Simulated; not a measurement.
# Dipole repulsion in the weakening of the La bond on Zr(0001) between 1/9 and 1/4 monolayer

## What is wanted

Lanthanum gives up charge to zirconium and lowers its work function, which is useful on an electron-emitting surface. The same charge transfer makes the adatoms repel one another, so a denser layer is held less firmly. This memo estimates how much of the loss of binding between 1/9 and 1/4 monolayer (ML) is this electrostatic repulsion, using only the computed work functions. It then compares the estimate with the change of adsorption energy from total energies.

## The model

Each adatom is a charge at height $h$ above the image plane of the metal, with dipole $\mu$ equal to charge times height. A sheet of $n$ such dipoles per area shifts the work function by

$$\Delta\phi=-\frac{e\,n\,\mu}{\varepsilon_0}.$$

Two adatoms a distance $r$ apart repel directly, and each is attracted by the other's image:

$$w(r)=\frac{\mu^2}{4\pi\varepsilon_0h^2}\left[\frac1r-\frac1{\sqrt{r^2+4h^2}}\right]\simeq\frac{2\mu^2}{4\pi\varepsilon_0r^3}\left(1-\frac{3h^2}{r^2}\right).$$

The first approximation is to drop the last bracket, which requires $r\gg h$. The adatoms of the computed cells form a perfect triangular net, for which $\sum 1/r^3=S\,n^{3/2}$. With each pair shared between two adatoms, the repulsion per adatom is $\mu^2Sn^{3/2}/4\pi\varepsilon_0$.

The dipoles also shrink in each other's field. The second approximation is a linear polarisability $\alpha$, so that the energy to be minimised is

$$U(\mu)=\frac{(\mu-\mu_0)^2}{2\alpha}+\frac{\mu^2Sn^{3/2}}{4\pi\varepsilon_0},$$

where $\mu_0$ is the dipole of a lone adatom. The minimum gives Topping's result, $1/\mu$ linear in $n^{3/2}$, and the energy

$$U=\frac{\mu\,\mu_0\,S\,n^{3/2}}{4\pi\varepsilon_0}.$$

| quantity | symbol | value | unit | origin |
| --- | --- | --- | --- | --- |
| area of the 1×1 cell | $A_1$ | 9.035 | Å² | from the measured lattice constant |
| work function of the clean face | $\phi_0$ | 4.165 | eV | computed [1] |
| work function at 1/9 ML | $\phi_1$ | 3.043 | eV | computed [1] |
| work function at 1/4 ML | $\phi_2$ | 2.525 | eV | computed [1] |
| lattice sum Σ 1/r³ over a triangular net, in units of n^(3/2) | $S$ | 8.893 | – | pure number |
| total energy of the clean slab, 1×1 cell | $E_{clean}$ | −16733.4762 | eV | computed [1] |
| total energy of the cell of 9 surface atoms with one La | $E_1$ | −1.56851681×10⁵ | eV | computed [1] |
| total energy of the cell of 4 surface atoms with one La | $E_2$ | −73184.202 | eV | computed [1] |

[1] Computed: unnamed code, plane-wave DFT, PBE, built-in PAW.

Constants: $e^2/4\pi\varepsilon_0$ = 14.4 eV Å.

## The working

With $\mu$ in e Å, the Helmholtz relation reads $\mu=-(\phi-\phi_0)/(4\pi\times14.4\ \text{eV Å}\times n)$, where $4\pi\times14.4=181.0$.

At 1/9 ML there is one La on nine surface cells:

$$n_1=\frac{1}{9\times9.035}=0.01230\ \text{Å}^{-2}$$

$$\mu_1=\frac{4.165-3.043}{181.0\times0.01230}=\frac{1.122}{2.226}=0.504\ e\,\text{Å}$$

At 1/4 ML:

$$n_2=\frac{1}{4\times9.035}=0.02767\ \text{Å}^{-2}$$

$$\mu_2=\frac{4.165-2.525}{181.0\times0.02767}=\frac{1.640}{5.007}=0.328\ e\,\text{Å}$$

The positive end points outwards, and the dipole shrinks markedly with coverage. The straight line of $1/\mu$ through the two points, taken to $n=0$, gives the lone dipole:

$$\mu_0=\frac{n_2^{3/2}-n_1^{3/2}}{n_2^{3/2}/\mu_1-n_1^{3/2}/\mu_2}=\frac{0.003239}{0.009132-0.004159}=0.651\ e\,\text{Å}$$

The repulsion energies per adatom are

$$U_1=14.4\times8.893\times0.504\times0.651\times0.01230^{3/2}=0.0573\ \text{eV}$$

$$U_2=14.4\times8.893\times0.328\times0.651\times0.02767^{3/2}=0.126\ \text{eV}$$

and the predicted weakening is

$$\Delta U=U_2-U_1=0.126-0.0573=0.0687\ \text{eV}.$$

The extrapolation to a lone adatom does not burden this difference. Putting the expression for $\mu_0$ into $U_2-U_1$ gives

$$\Delta U=\frac{S\,\mu_1\mu_2}{4\pi\varepsilon_0}\left(n_2^{3/2}-n_1^{3/2}\right),$$

from which $\mu_0$ has dropped out. Only the course of the dipole between the two coverages matters.

For the total energies, the free La atom cancels between the two coverages:

$$\Delta E_{ad}=(E_2-4E_{clean})-(E_1-9E_{clean})$$

$$=(-73184.202+4\times16733.4762)-(-156851.681+9\times16733.4762)=0.0980\ \text{eV}$$

Both brackets are close to −6250 eV, so all digits must be kept until the subtraction. The positive sign means weaker binding at 1/4 ML.

| quantity | this estimate | held against | unit | estimate less reference |
| --- | --- | --- | --- | --- |
| change of adsorption energy | 0.0687 | 0.0980 (a) | eV | −0.0293 |

(a) Full calculation: the total energies in the data.

## The answer and its doubt

Taken at face value, dipole repulsion supplies about 70 percent of the weakening. The estimate is 0.0293 eV below the PBE total-energy result, but the slabs are thin and the numerical noise of that result is itself some hundredths of an eV. The two therefore agree, and the share may lie anywhere from roughly half to the whole. No separate contribution from chemical bonding or strain can be read from the remainder.

The estimate is less exposed to noise. By the last formula for $\Delta U$ it is proportional to the product of the two work-function shifts, so an error of 0.1 eV in $\phi_0$ would change it by roughly 15 percent, or 0.01 eV. For a height of 1 to 1.5 Å, a rough guess, the neglected bracket lowers the nearest-neighbour repulsion at 1/4 ML by roughly a tenth.

The run at 1/4 ML, which supplies both $\phi_2$ and $E_2$, issued a warning that the vacuum level lies below the Fermi level. The converged result does not bear this out: the vacuum level lies above the Fermi level on both sides of the slab, and the bare back face has the work function of the clean slab to within a few hundredths of an eV.

For a model of evaporation, $\Delta U$ is not the quantity to insert. It is an average per adatom, with each pair energy halved, whereas an atom leaving the layer releases the whole of its pair energies.

## What would improve it

- Repeat all three energies with thicker slabs and denser k meshes until $\Delta E_{ad}$ is steady to 0.01 eV. The clean-slab energy enters five times, so it needs the tightest convergence.
- Add a coverage between the two, to test the straight line in $1/\mu$.
- Compare runs with the Zr atoms held fixed and relaxed. Elastic repulsion also falls as $1/r^3$, so coverage dependence alone cannot separate it from the dipole term.
- Measure the work function against calibrated La coverage, which would test the dipoles independently of PBE.

## Range of validity

The formula holds for an ordered, submonolayer net whose spacing is large beside $h$. At 1/4 ML the spacing is roughly 6.5 Å, which is adequate. Towards a full layer the La orbitals overlap, the layer becomes metallic, and direct La–La bonding takes over from point dipoles.

At very low coverage the dipole term fades, and interactions carried by the substrate's electrons may matter more. On heating, the net disorders once the thermal energy rivals the cost of moving an adatom off its site. Closer pairs then appear, and $S$ must be replaced by an average over the actual arrangements. At still higher temperature zirconium changes from hcp to bcc, and the surface treated here no longer exists.

Measured cost of this study's runs, whether or not they are used above (PBE, cutoff 420 eV), all on 4 threads of Arm Neoverse V1, shared host:

| run | formula | atoms | k-mesh | wall time |
| --- | --- | --- | --- | --- |
| relaxation of atoms | Zr | 4 | 12×12×1 | 13 s |
| relaxation of atoms | LaZr36 | 37 | 4×4×1 | 19 min |
| relaxation of atoms and DOS | LaZr16 | 17 | 6×6×1 | 5.6 min |
